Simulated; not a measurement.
# Simulated STM of W(100)-(3x1)-Li, hollow site, part 2 of 3

Wanted: filled- and empty-state images of W(100)-(3x1)-Li, hollow site.

Plane-wave DFT, PBE, built-in PAW (the session's first sound run).

So far. Step 2 (Relaxing the slab): The work function of the upper face is 3.65 eV.

## Step 3: Band densities for the images

This step: plane-wave DFT, PBE, built-in PAW; Tersoff-Hamann images.

In the Tersoff-Hamann model the current follows the density of the states between the Fermi level and the bias, at the tip's place. That density is a faint tail, so the mesh is dense, empty bands are added and converged tightly, and narrow windows give the spectrum.

File input.yaml:

```yaml
crystal:
  lattice:
    - [9.48, 0.0, 0.0]
    - [0.0, 3.16, 0.0]
    - [0.0, 0.0, 25.2574209661]
  atoms:
    - { symbol: W, position: [1.7e-09, 0.0, 0.3365347559] }
    - { symbol: W, position: [0.3333333317, 0.0, 0.3365347559] }
    - { symbol: W, position: [0.6666666667, 0.0, 0.3365347559] }
    - { symbol: W, position: [0.1666666667, 0.5, 0.3990906282] }
    - { symbol: W, position: [0.5000000017, 0.5, 0.3990906282] }
    - { symbol: W, position: [0.8333333317, 0.5, 0.3990906282] }
    - { symbol: W, position: [0.0011835547, 0.0, 0.4620805617] }
    - { symbol: W, position: [0.3321497787, 0.0, 0.4620805617] }
    - { symbol: W, position: [0.6666666667, 0.0, 0.4612952144] }
    - { symbol: W, position: [0.1666666667, 0.5, 0.5281399212] }
    - { symbol: W, position: [0.5008865489, 0.5, 0.5255079855] }
    - { symbol: W, position: [0.8324467844, 0.5, 0.5255079855] }
    - { symbol: W, position: [-0.0103963297, 0.0, 0.5842889276] }
    - { symbol: W, position: [0.343729663, 0.0, 0.5842889276] }
    - { symbol: W, position: [0.6666666667, 0.0, 0.5836091289] }
    - { symbol: Li, position: [0.1666666667, 0.5, 0.6514865798] }
kpoints:
  mp_grid: { grid: [8, 20, 1] }
hamiltonian:
  xc: pbe
scf:
  occupations: { method: fermi_dirac, width: 0.05 }
  convergence: { dr2_threshold: 1.0e-09 }
  n_extra_bands: 31
efield:
  axis: 3
  dipole_correction: true
  ramp_position: 0.97
  ramp_width: 0.06
output:
  band_densities:
    - { e_range: [-0.05, 0] }
    - { e_range: [-0.4, 0] }
    - { e_range: [-1.2, 0] }
    - { e_range: [0, 0.05] }
    - { e_range: [0, 0.4] }
    - { e_range: [0, 1.2] }
    - { e_range: [-2.0, -1.8] }
    - { e_range: [-1.8, -1.6] }
    - { e_range: [-1.6, -1.4] }
    - { e_range: [-1.4, -1.2] }
    - { e_range: [-1.2, -1.0] }
    - { e_range: [-1.0, -0.8] }
    - { e_range: [-0.8, -0.6] }
    - { e_range: [-0.6, -0.4] }
    - { e_range: [-0.4, -0.2] }
    - { e_range: [-0.2, 0.0] }
    - { e_range: [0.0, 0.2] }
    - { e_range: [0.2, 0.4] }
    - { e_range: [0.4, 0.6] }
    - { e_range: [0.6, 0.8] }
    - { e_range: [0.8, 1.0] }
    - { e_range: [1.0, 1.2] }
    - { e_range: [1.2, 1.4] }
    - { e_range: [1.4, 1.6] }
    - { e_range: [1.6, 1.8] }
    - { e_range: [1.8, 2.0] }
  band_residual_tolerance: 0.0001
  dos: { projected: true, e_range: [-5, 4] }
  write_potential: true
  write_density: true
  volumetric_format: npy
```

Command:

```
dft run input.yaml --threads 4 --pin off --max-ram 6144MiB --backend cpu --events-out ev --progress --plain --runs-dir out
```

Numbers of over 12 decimals in the logs are rounded to 6 here.

What it wrote:

```text
[...]
Crystal: 16 atoms, lattice volume = 756.632 Å³
Basis set: ecut = 420 eV, 14845 PW (Γ)
Bands: 138, of which v1, the nominal top of the filled ones, is band 107 counted from 1 (106 counted from 0)
Symmetry: 4 space group operations
[...]
k-points: 55 of 160
[...]
SCF iter   1: F=—  HF=-155962.476976 eV  |F-HF|=—  |Δ(HF+E_count)|=         —  Δρ=5.87e-3  dr2=8.31e-1  ethr=1.77e-3  p=0.141 e·Å  D=3.36e-2 V/Å  ΔV_dip=-0.85 eV  dr2_dipole=2.82e-2  V_vac-E_F(+/−)=3.53/4.38 eV  ⟨swp⟩=10.0  Hψ=36225  notcnv=0  defer=343
[...]
SCF iter  12: F=-155962.399940 eV  HF=-155962.399940 eV  |F-HF|=6.11e-10  |Δ(HF+E_count)|=  3.78e-10  Δρ=1.27e-7  dr2=2.70e-10  ethr=1.00e-12  p=0.095 e·Å  D=2.28e-2 V/Å  ΔV_dip=-0.57 eV  dr2_dipole=5.20e-12  V_vac-E_F(+/−)=3.65/4.23 eV  ⟨swp⟩=20.4  Hψ=31870  notcnv=0
SCF 1 converged in 12 iterations: F = -155962.399940 eV  dr2 = 2.70e-10
[...]
NSCF: frozen V_eff on 16 k-points
efield: sawtooth ramp at fractional position 0.9700 (kept from the solve that this one continues, or follows in the run), width 0.0600; the density the first Hamiltonian is built on has a dipole p = 0.095 e·Å; the dipole correction subtracts the counter field D = 2.28e-2 V/Å, which shifts the + side's vacuum level by -0.57 eV against the − side's; the planar-averaged density in the ramp window peaks in size at 2.3e-6 e/Å³
WARN: The input density's exchange-correlation potential varies sharply where the density is thin. Do not read a vacuum level from v_tot or v_xc, or from such a field of the output density. On a cell that repeats whose density bears no net charge and no dipole along the vacuum's axis use v_es (v_loc + v_h of the components); under efield.dipole_correction with no amplitude use v_es + v_field, which holds any external [...]
SCF converged after 12 iterations
Free energy (F): -155962.399940 eV
[...]
Internal energy: -155962.250309 eV  (E = F + TS)
E sigma→0 (E₀):  -155962.325124 eV
Entropy (-TS):   -0.149631 eV (-9.352 meV/atom)
Fermi energy:    4.556612 eV
Dipole field:    D = 0.022754 V/Å  (p = 0.095144 e·Å, saw-weighted, corrected)
Work function:   Φ+ = 3.6530 eV   Φ− = 4.2277 eV
[...]
--- Band table (eV; the first three rows and the last of 55) ---
  k-point 0: bands = [... 103 lower, 3.9435, 4.0105, 4.2702, 4.4549, 4.6062, 4.6937, 4.7398, 4.9729, ... 27 higher]
  k-point 1: bands = [... 103 lower, 4.0131, 4.0502, 4.2392, 4.3743, 4.4580, 4.7579, 4.7982, 4.9301, ... 27 higher]
  k-point 2: bands = [... 103 lower, 4.0100, 4.0719, 4.2086, 4.3050, 4.5189, 4.5687, 4.6033, 5.0687, ... 27 higher]
  k-point 54: bands = [... 103 lower, 4.5420, 4.5785, 4.6442, 4.8544, 4.9674, 5.3038, 5.7985, 5.8659, ... 27 higher]
--- Band densities, each state counted as filled ---
  window                                       electrons  max residual (eV)  cut levels
  e_range: [-0.05, 0]                           0.950000             3.2e-6           0
  e_range: [-0.4, 0]                            6.725000             3.2e-6           0
  e_range: [-1.2, 0]                           18.400000             3.2e-6           0
  e_range: [0, 0.05]                            1.187500             7.8e-6           0
  e_range: [0, 0.4]                             6.212500             2.9e-5           0
  e_range: [0, 1.2]                            17.587500             4.0e-5           0
  e_range: [-2, -1.8]                           3.437500             2.5e-6           0
  e_range: [-1.8, -1.6]                         3.712500             2.4e-6           0
  e_range: [-1.6, -1.4]                         3.250000             2.4e-6           0
  e_range: [-1.4, -1.2]                         2.525000             2.5e-6           0
  e_range: [-1.2, -1]                           2.500000             2.5e-6           0
  e_range: [-1, -0.8]                           2.187500             2.5e-6           0
  e_range: [-0.8, -0.6]                         2.800000             2.5e-6           0
  e_range: [-0.6, -0.4]                         4.187500             2.3e-6           0
  e_range: [-0.4, -0.2]                         3.162500             2.5e-6           0
  e_range: [-0.2, 0]                            3.562500             3.2e-6           0
  e_range: [0, 0.2]                             3.387500             2.5e-5           0
  e_range: [0.2, 0.4]                           2.825000             2.9e-5           0
  e_range: [0.4, 0.6]                           2.125000             4.0e-5           0
  e_range: [0.6, 0.8]                           2.600000             3.3e-5           0
  e_range: [0.8, 1]                             3.525000             3.4e-5           0
  e_range: [1, 1.2]                             3.125000             3.4e-5           0
  e_range: [1.2, 1.4]                           3.750000             3.4e-5           0
  e_range: [1.4, 1.6]                           4.550000             3.4e-5           0
  e_range: [1.6, 1.8]                           3.500000             3.5e-5           0
  e_range: [1.8, 2]                             3.312500             3.3e-5           0
```

Wall time 3.6 min (4 threads of Intel Xeon Platinum 8488C (Sapphire Rapids), shared host); peak memory 4.6 GiB.

In the SCF lines HF is the Harris–Foulkes energy and dr2 the Hartree energy of the density residual, in eV; the loop may stop once dr2 is under the threshold and the program's other checks hold. Hψ counts applications of the Hamiltonian.

Numbers from this step:

```
energy at zero smearing        : -155962.3251 eV
work function, upper face      : 3.653 eV
work function, lower face      : 4.228 eV
dipole along the normal        : 0.09514 e·Å
decay constant at -0.05 V      : 1.018 Å⁻¹
decay constant at -0.4 V       : 1.046 Å⁻¹
decay constant at -1.2 V       : 1.061 Å⁻¹
decay constant at +0.05 V      : 1.008 Å⁻¹
decay constant at +0.4 V       : 0.9957 Å⁻¹
decay constant at +1.2 V       : 0.9446 Å⁻¹
step between the vacuum levels : -0.5747 eV
```

Tip height over the top atom over a1 and a2. Constant current at the density 2.363e-06 e/Å^3, sample bias +0.05 V.

Ten even steps from '_' (2.99 Å) to '@' (3.83 Å):
```
##%%@@@@@@@@%%##**==--::..________..::==++##
##%%@@@@@@@@%%##**==--::..________..::==++##
##%%@@@@@@@@%%##**==--::..________..::==++##
##%%@@@@@@@@%%##**==--::..________..::==++##
##%%@@@@@@@@%%##**==--::..________..::==++##
##%%@@@@@@@@%%##**==--::..________..::==++##
##%%@@@@@@@@%%##**==--::..________..::==++##
##%%@@@@@@@@%%##**==--::..________..::==++##
##%%@@@@@@@@%%##**==--::..________..::==++##
##%%@@@@@@@@%%##**==--::..________..::==++##
##%%@@@@@@@@%%##**==--::..________..::==++##
##%%@@@@@@@@%%##**==--::..________..::==++##
##%%@@@@@@@@%%##**==--::..________..::==++##
##%%@@@@@@@@%%##**==--::..________..::==++##
##%%@@@@@@@@%%##**==--::..________..::==++##
##%%@@@@@@@@%%##**==--::..________..::==++##
##%%@@@@@@@@%%##**==--::..________..::==++##
##%%@@@@@@@@%%##**==--::..________..::==++##
##%%@@@@@@@@%%##**==--::..________..::==++##
##%%@@@@@@@@%%##**==--::..________..::==++##
##%%@@@@@@@@%%##**==--::..________..::==++##
##%%@@@@@@@@%%##**==--::..________..::==++##
##%%@@@@@@@@%%##**==--::..________..::==++##
##%%@@@@@@@@%%##**==--::..________..::==++##
```
Columns: a1 from 0 to 0.984; rows upwards: a2 from 0 to 0.958.

Tip height over the top atom over a1 and a2. Constant current at the density 2.244e-05 e/Å^3, sample bias +0.4 V.

Values in Å, 12 rows by 16 columns, each cell a mean:
```
3.67 3.74 3.78 3.78 3.74 3.65 3.51 3.36 3.19 3.08 3.03 3.05 3.14 3.29 3.45 3.59
3.66 3.74 3.78 3.77 3.73 3.64 3.51 3.36 3.18 3.08 3.03 3.05 3.13 3.29 3.45 3.59
3.66 3.73 3.77 3.77 3.73 3.64 3.51 3.36 3.18 3.07 3.02 3.05 3.13 3.29 3.45 3.58
3.65 3.72 3.76 3.76 3.72 3.63 3.50 3.36 3.18 3.07 3.02 3.04 3.13 3.28 3.44 3.58
3.65 3.72 3.75 3.75 3.71 3.63 3.50 3.36 3.18 3.07 3.02 3.04 3.13 3.28 3.44 3.58
3.64 3.71 3.75 3.75 3.71 3.63 3.50 3.35 3.18 3.07 3.02 3.04 3.13 3.28 3.44 3.57
3.65 3.71 3.75 3.75 3.71 3.63 3.50 3.36 3.18 3.07 3.02 3.04 3.13 3.28 3.44 3.57
3.65 3.72 3.76 3.75 3.72 3.63 3.50 3.36 3.18 3.07 3.02 3.04 3.13 3.28 3.44 3.58
3.65 3.73 3.76 3.76 3.72 3.63 3.51 3.36 3.18 3.07 3.02 3.04 3.13 3.28 3.45 3.58
3.66 3.73 3.77 3.77 3.73 3.64 3.51 3.36 3.18 3.08 3.02 3.05 3.13 3.29 3.45 3.59
3.66 3.74 3.78 3.78 3.74 3.64 3.51 3.36 3.19 3.08 3.03 3.05 3.13 3.29 3.45 3.59
3.67 3.74 3.78 3.78 3.74 3.65 3.51 3.36 3.19 3.08 3.03 3.05 3.14 3.29 3.45 3.59
```
Columns: a1 from 0 to 0.984; rows upwards: a2 from 0 to 0.958.

Tip height over the top atom over a1 and a2. Constant current at the density 1.069e-04 e/Å^3, sample bias +1.2 V.

Values in Å, 12 rows by 16 columns, each cell a mean:
```
3.72 3.81 3.86 3.85 3.81 3.69 3.52 3.32 3.04 2.87 2.78 2.82 2.96 3.21 3.44 3.62
3.71 3.80 3.85 3.85 3.80 3.69 3.52 3.31 3.04 2.86 2.77 2.81 2.95 3.20 3.44 3.62
3.70 3.79 3.84 3.84 3.79 3.68 3.51 3.30 3.02 2.85 2.76 2.80 2.94 3.19 3.43 3.61
3.69 3.78 3.83 3.83 3.78 3.67 3.50 3.29 3.01 2.83 2.75 2.78 2.93 3.18 3.42 3.60
3.68 3.77 3.82 3.82 3.77 3.66 3.49 3.28 3.00 2.82 2.73 2.77 2.91 3.17 3.41 3.59
3.68 3.77 3.81 3.81 3.77 3.65 3.49 3.28 2.99 2.81 2.73 2.76 2.91 3.16 3.40 3.59
3.68 3.77 3.82 3.81 3.77 3.66 3.49 3.28 3.00 2.81 2.73 2.77 2.91 3.16 3.41 3.59
3.69 3.78 3.82 3.82 3.77 3.66 3.49 3.29 3.01 2.82 2.74 2.78 2.92 3.17 3.41 3.59
3.70 3.79 3.83 3.83 3.78 3.67 3.50 3.30 3.02 2.84 2.75 2.79 2.93 3.18 3.42 3.60
3.71 3.80 3.84 3.84 3.80 3.68 3.51 3.31 3.03 2.85 2.77 2.80 2.95 3.19 3.43 3.61
3.72 3.81 3.85 3.85 3.80 3.69 3.52 3.31 3.04 2.86 2.78 2.82 2.96 3.20 3.44 3.62
3.72 3.81 3.86 3.86 3.81 3.69 3.53 3.32 3.05 2.87 2.79 2.82 2.96 3.21 3.44 3.63
```
Columns: a1 from 0 to 0.984; rows upwards: a2 from 0 to 0.958.

Tip height over the top atom over a1 and a2. Constant current at the density 5.494e-05 e/Å^3, sample bias -1.2 V.

Ten even steps from '_' (2.92 Å) to '@' (3.84 Å):
```
##%%@@@@@@@@%%##**++--::..________..::==++##
##%%@@@@@@@@%%##**++--::..________..::==++##
##%%@@@@@@@@%%##**++--::..________..::==++##
##%%@@@@@@@@%%##**++--::..________..::==++##
##%%@@@@@@@@%%##**++--::..________..::==++##
##%%@@@@@@@@%%##**++--::..________..::==++##
##%%@@@@@@@@%%##**++--::..________..::==++##
##%%@@@@@@@@%%##**++--::..________..::==++##
##%%@@@@@@@@%%##**++--::..________..::==++##
##%%@@@@@@@@%%##**++--::..________..::==++##
##%%@@@@@@@@%%##**++--::..________..::==++##
##%%@@@@@@@@%%##**++--::..________..::==++##
##%%@@@@@@@@%%##**++--::..________..::==++##
##%%@@@@@@@@%%##**++--::..________..::==++##
##%%@@@@@@@@%%##**++--::..________..::==++##
##%%@@@@@@@@%%##**++--::..________..::==++##
##%%@@@@@@@@%%##**++--::..________..::==++##
##%%@@@@@@@@%%##**++--::..________..::==++##
##%%@@@@@@@@%%##**++--::..________..::==++##
##%%@@@@@@@@%%##**++--::..________..::==++##
##%%@@@@@@@@%%##**++--::..________..::==++##
##%%@@@@@@@@%%##**++--::..________..::==++##
##%%@@@@@@@@%%##**++--::..________..::==++##
##%%@@@@@@@@%%##**++--::..________..::==++##
```
Columns: a1 from 0 to 0.984; rows upwards: a2 from 0 to 0.958.

Density over a1 and a2. Constant height 3.5 Å over the top atom, sample bias +0.4 V.

Ten even steps from '0' (0.89 × 1e-5 e/Å³) to '9' (4.05 × 1e-5 e/Å³):
```
6899998653210000001346
6899998653210000001346
6899998653210000001346
6899998653210000001346
6789998653210000001346
6789988653210000001245
6789987653210000001245
6789987653210000001245
6789987653210000001245
6788887653210000001245
6788887653210000001245
6788887643210000001245
6788887653210000001245
6788887653210000001245
6789987653210000001245
6789987653210000001245
6789987653210000001245
6789988653210000001245
6789998653210000001346
6899998653210000001346
6899998653210000001346
6899998653210000001346
6899998653210000001346
6899998653210000001346
```
Columns: a1 from 0 to 0.984; rows upwards: a2 from 0 to 0.958.

Local density of states 4 A over the top atom against energy, zero at the Fermi level; values in e/(Å³ eV):

| energy (eV) | mean over the cell | over Li (atom 16) | over W (atom 13) |
| --- | --- | --- | --- |
| -1.90 | 8.4e-7 | 1.9e-6 | 1.2e-6 |
| -1.70 | 2.3e-6 | 4.9e-6 | 3.1e-6 |
| -1.50 | 1.8e-6 | 3.4e-6 | 2.5e-6 |
| -1.30 | 1.9e-6 | 3.9e-6 | 2.5e-6 |
| -1.10 | 3.6e-6 | 8.4e-6 | 5.0e-6 |
| -0.90 | 2.0e-5 | 4.5e-5 | 2.8e-5 |
| -0.70 | 2.0e-5 | 3.4e-5 | 2.4e-5 |
| -0.50 | 1.2e-5 | 2.5e-5 | 1.6e-5 |
| -0.30 | 2.2e-5 | 4.1e-5 | 2.9e-5 |
| -0.10 | 1.8e-5 | 3.2e-5 | 2.4e-5 |
| -0.03 | 1.8e-5 | 2.9e-5 | 2.3e-5 |
| 0.03 | 1.7e-5 | 3.2e-5 | 2.3e-5 |
| 0.10 | 1.6e-5 | 2.4e-5 | 2.0e-5 |
| 0.30 | 2.6e-5 | 4.4e-5 | 3.5e-5 |
| 0.50 | 2.6e-5 | 4.7e-5 | 3.8e-5 |
| 0.70 | 3.0e-5 | 3.8e-5 | 4.7e-5 |
| 0.90 | 7.6e-5 | 1.6e-4 | 1.1e-4 |
| 1.10 | 3.5e-5 | 7.1e-5 | 5.1e-5 |
| 1.30 | 5.6e-5 | 1.3e-4 | 7.4e-5 |
| 1.50 | 3.2e-5 | 6.8e-5 | 4.0e-5 |
| 1.70 | 1.9e-5 | 4.1e-5 | 2.6e-5 |
| 1.90 | 3.2e-5 | 7.4e-5 | 4.4e-5 |

States from 0 to 0.4 eV. Planar mean of the window's density against height over the top atom:

| height over the top atom (Å) | planar mean of the window's density (e/Å³) |
| --- | --- |
| 1.50 | 9.1e-4 |
| 1.75 | 5.9e-4 |
| 2.00 | 3.8e-4 |
| 2.25 | 2.4e-4 |
| 2.50 | 1.5e-4 |
| 2.75 | 9.5e-5 |
| 3.00 | 5.9e-5 |
| 3.25 | 3.7e-5 |
| 3.50 | 2.2e-5 |
| 3.75 | 1.4e-5 |
| 4.00 | 8.3e-6 |
| 4.25 | 5.1e-6 |
| 4.50 | 3.1e-6 |
| 4.75 | 1.8e-6 |
| 5.00 | 1.1e-6 |
| 5.25 | 6.6e-7 |
| 5.50 | 3.9e-7 |
| 5.75 | 2.4e-7 |
| 6.00 | 1.4e-7 |
| 6.25 | 8.3e-8 |
| 6.50 | 4.9e-8 |
| 6.75 | 2.9e-8 |
| 7.00 | 1.7e-8 |

Projected DOS per atom over height of the atomic layer and energy from the Fermi level. Layers: W3 W3 W3 W3 W3 Li from below.

Values in states/eV, 22 rows by 6 columns, each cell a mean:
```
0.59 1.01 1.34 0.98 0.71 0.45
0.57 0.95 1.22 1.13 0.81 0.24
0.86 1.17 1.28 1.29 1.03 0.07
1.60 1.15 1.00 0.99 0.99 0.05
1.79 1.00 1.20 0.90 1.30 0.11
1.57 0.65 1.07 0.46 1.14 0.24
1.07 0.46 0.68 0.47 1.03 0.17
1.58 0.41 0.53 0.38 1.38 0.20
2.21 0.40 0.52 0.44 1.79 0.28
2.12 0.66 0.54 0.63 1.95 0.28
0.95 0.61 0.28 0.63 1.30 0.36
1.05 0.73 0.62 0.68 0.92 0.15
1.27 0.94 1.04 0.92 1.24 0.15
1.20 0.92 1.20 0.88 1.19 0.14
1.63 1.29 1.47 1.24 1.58 0.05
1.17 1.38 1.11 1.38 1.12 0.02
0.95 1.73 1.41 1.90 1.18 0.02
0.36 0.71 0.58 0.63 0.36 0.03
0.68 1.15 0.85 1.08 0.66 0.04
1.34 1.56 1.29 1.41 1.12 0.05
0.45 0.64 0.76 0.86 0.83 0.06
0.38 0.70 1.02 0.75 0.45 0.05
```
Columns: height of the atomic layer (Å) from 8.5 to 16.5 (not evenly spaced); rows upwards: energy from the Fermi level (eV) from -4.97 to 2.94.

Band density in the ca plane at fractional y = 0.500, with atoms of W and Li within 0.2 Å of it.

Values in units of 1e-3 Å⁻³, 13 rows by 16 columns, each cell a mean:
```
4.5 2.3 2.1 1.4 1.6 2.0 1.5 3.1 3.3 1.0 0.2 0.0 0.0 0.0 0.0 0.0
2.2 2.0 4.1 2.4 2.7 4.0 2.8 1.3 1.3 0.5 0.1 0.0 0.0 0.0 0.0 0.0
1.9 1.7 4.5 2.6 2.3 3.6 3.3 0.9 1.0 0.4 0.1 0.0 0.0 0.0 0.0 0.0
3.1 2.3 2.0 1.5 1.5 2.0 1.3 1.9 1.8 0.4 0.1 0.0 0.0 0.0 0.0 0.0
3.4 1.9 1.2 1.1 1.3 1.2 0.7 2.3 2.1 0.4 0.1 0.0 0.0 0.0 0.0 0.0
2.3 2.3 3.8 2.5 1.9 3.4 2.6 1.2 1.2 0.4 0.1 0.0 0.0 0.0 0.0 0.0
1.8 1.5 4.3 2.2 2.7 3.6 3.3 0.9 1.0 0.4 0.1 0.0 0.0 0.0 0.0 0.0
3.4 2.6 3.2 2.0 2.1 3.1 2.0 2.3 2.4 0.7 0.1 0.0 0.0 0.0 0.0 0.0
5.4 1.8 1.2 1.1 1.4 1.2 1.3 4.0 4.4 1.3 0.2 0.0 0.0 0.0 0.0 0.0
3.7 1.8 2.5 2.0 2.1 2.4 2.2 2.9 3.4 1.3 0.2 0.0 0.0 0.0 0.0 0.0
1.9 1.0 3.5 1.9 2.8 4.4 3.7 1.0 1.1 0.8 0.2 0.0 0.0 0.0 0.0 0.0
2.7 1.5 3.3 2.2 2.4 3.8 2.8 2.0 2.3 1.0 0.2 0.0 0.0 0.0 0.0 0.0
5.2 1.8 1.3 1.4 1.6 1.2 1.5 3.9 4.4 1.4 0.2 0.0 0.0 0.0 0.0 0.0
```
Columns run along c (16.0 Å, from fractional 0.30 to 0.93 of the cell), rows up along a (9.5 Å). Atoms in or near the plane, at fractional coordinates: W at (0.40, 0.17), W at (0.40, 0.50), W at (0.40, 0.83), W at (0.53, 0.17), W at (0.53, 0.50), W at (0.53, 0.83), Li at (0.65, 0.17).

(Part 2 of 3 ends here.)

[Logs are printed without paths, hosts, clocks, repeated set-up lines and the standing remarks that a program may print on its own settings, such as how far it seeks lower states.]

[Hosts, paths, dates, database ids (printed as entryN), source tags and the programs' standing remarks are cut or masked in the printed files.]
